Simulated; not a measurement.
# A convergence test on MoSeS (2H monolayer (Janus)): k mesh of the density

Wanted: the cheapest k mesh of the density that holds the PBE gap of MoSeS (2H monolayer (Janus)).

Main program and level: unnamed code; DFT, PBE, plane waves, PAW.

Most raw output is cut from this account.

### Step 1. Set-up

The cell holds 3 atoms: 1 Mo, 1 S and 1 Se. Its edges and angles: a = 3.252 Å, b = 3.252 Å, c = 30.775 Å, α = 90.0°, β = 90.0°, γ = 120.0°. Vacuum lies along c.

The structure was relaxed with PBE. The runs that relaxed it are not among those shown. The default PAW set here is soft_2. Its files were made with PBE. The Coulomb interaction is cut off across the vacuum.

### Step 2. k mesh of the density: 3×3×1

Contents of input.yaml:

```yaml
crystal:
  lattice:
    - [3.2515680678, 0.0, 0.0]
    - [-1.6257840339, 2.8159405489, 0.0]
    - [0.0, 0.0, 30.7751202832]
  atoms:
    - { symbol: Mo, position: [0.3333333333, 0.6666666667, 0.2943488617] }
    - { symbol: S, position: [0.6666666667, 0.3333333333, 0.3439808437] }
    - { symbol: Se, position: [0.6666666667, 0.3333333333, 0.2390023652] }
  periodic: [true, true, false]
kpoints:
  mp_grid: { grid: [3, 3, 1] }
  band_path:
    path: [[0.0, 0.0, 0.0], [0.5, 0.0, 0.0], [0.3333333333, 0.3333333333, 0.0]]
    npoints: 1
hamiltonian:
  xc: pbe
scf:
  occupations: { method: fixed }
  n_extra_bands: 5
output:
  eigenvalues: true
  forces: true
  stress: true
```

Started as:

```
dft run input.yaml --threads 3 --pin off --max-ram 92160MiB --backend cuda --events-out ev --progress --plain --runs-dir out --devices 1 --max-vram 13GiB
```

Run time: 6 s. Hardware: 1 × NVIDIA H100 80GB HBM3 (shared by 6 runs) with 3 threads of AMD EPYC 7R13 (Zen 3), shared host; peak memory 0.99 GiB; 3.9 s of CPU time.

This step gave:

- gap: 1.531 eV
- valence top at: K
- conduction bottom at: K
- least direct gap: 1.531 eV

The gap is direct, at (0.333, 0.333, 0.000).

### Step 3. k mesh of the density: 6×6×1

input.yaml, as its differences from that of step 2:

```diff
@@ -11,3 +11,3 @@
 kpoints:
-  mp_grid: { grid: [3, 3, 1] }
+  mp_grid: { grid: [6, 6, 1] }
   band_path:
@@ -24 +24,5 @@
   stress: true
+  write_density: true
+  write_potential: true
+  elf: true
+  volumetric_format: npy
```

Run time: 12 s. Hardware: 1 × NVIDIA H100 80GB HBM3 (shared by 6 runs) with 3 threads; peak memory 1 GiB.

This step gave:

* gap: 1.549 eV
* valence top at: Γ
* conduction bottom at: K
* least direct gap: 1.563 eV

The gap is 1.549 eV, +0.018 eV from the run before at this level.

### Step 4. k mesh of the density: 12×12×1 (the default)

input.yaml, the sections that differ from step 3:

```yaml
kpoints:
  mp_grid: { grid: [12, 12, 1] }
  band_path:
    path:
      - [0, 0, 0]
      - [0.5, 0, 0]
      - [0.3333333333333, 0.3333333333333, 0]
      - [0, 0, 0]
    npoints: 10
scf:
  occupations: { method: fermi_dirac, width: 0.02 }
  n_extra_bands: 5
# crystal, hamiltonian, output: as in step 3
```

It took 6.9 s on 1 × NVIDIA H100 80GB HBM3 (shared by 6 runs) with 3 threads; peak memory 1.1 GiB; 5.8 s of CPU time.

Numbers from this step:

```yaml
gap: 1.549 eV
valence_top_at: Γ
conduction_bottom_at: K
least_direct_gap: 1.565 eV
```

The gap is 1.549 eV, as in the run before at this level.

### Step 5. The series

Differences are against the last row; a negative gap means that bands overlap, and a run with a band path holds that path's time. Times are wall times on 1 × NVIDIA H100 80GB HBM3 (shared by 6 runs) with 3 threads of AMD EPYC 7R13 (Zen 3), shared host, good to a factor of about two.

```tsv
k mesh of the density	gap (eV)	direct gap (eV)	gap error (eV)	energy error (meV/atom)	irreducible k	time
3×3×1	1.531	1.531	−0.019	−16.7	3	6 s
6×6×1	1.549	1.563	+0.000	+0.4	7	12 s
12×12×1	1.549	1.565	+0.000	+0.0	19	6.9 s
```

### Step 6. What came out

```yaml
3x3x1: 1.531 eV
6x6x1: 1.549 eV
12x12x1: 1.549 eV
```

The gap holds to 0.02 eV from 3×3×1 on, the cheapest setting tried. At 3×3×1 the gap is off by −0.019 eV and the energy by −17 meV/atom. The gap is read over the mesh and added points near the edges, so meshes differ mainly through the density and, for a hybrid, the exchange operator.

[Paths, hosts, dates, memory and timing lines, banners, echoed tables and standing remarks are left out of the program output.]

[Logs are printed without paths, hosts, clocks, repeated set-up lines and the standing remarks that a program may print on its own settings, such as how far it seeks lower states.]

[Runs of the session that timed out or met a known fault of the program may be left out.]

[Cells called generated may have been cut or substituted from an entry of the Crystallography Open Database or the Materials Project.]

[Hosts, paths, dates, database ids (printed as entryN), source tags and the programs' standing remarks are cut or masked in the printed files.]
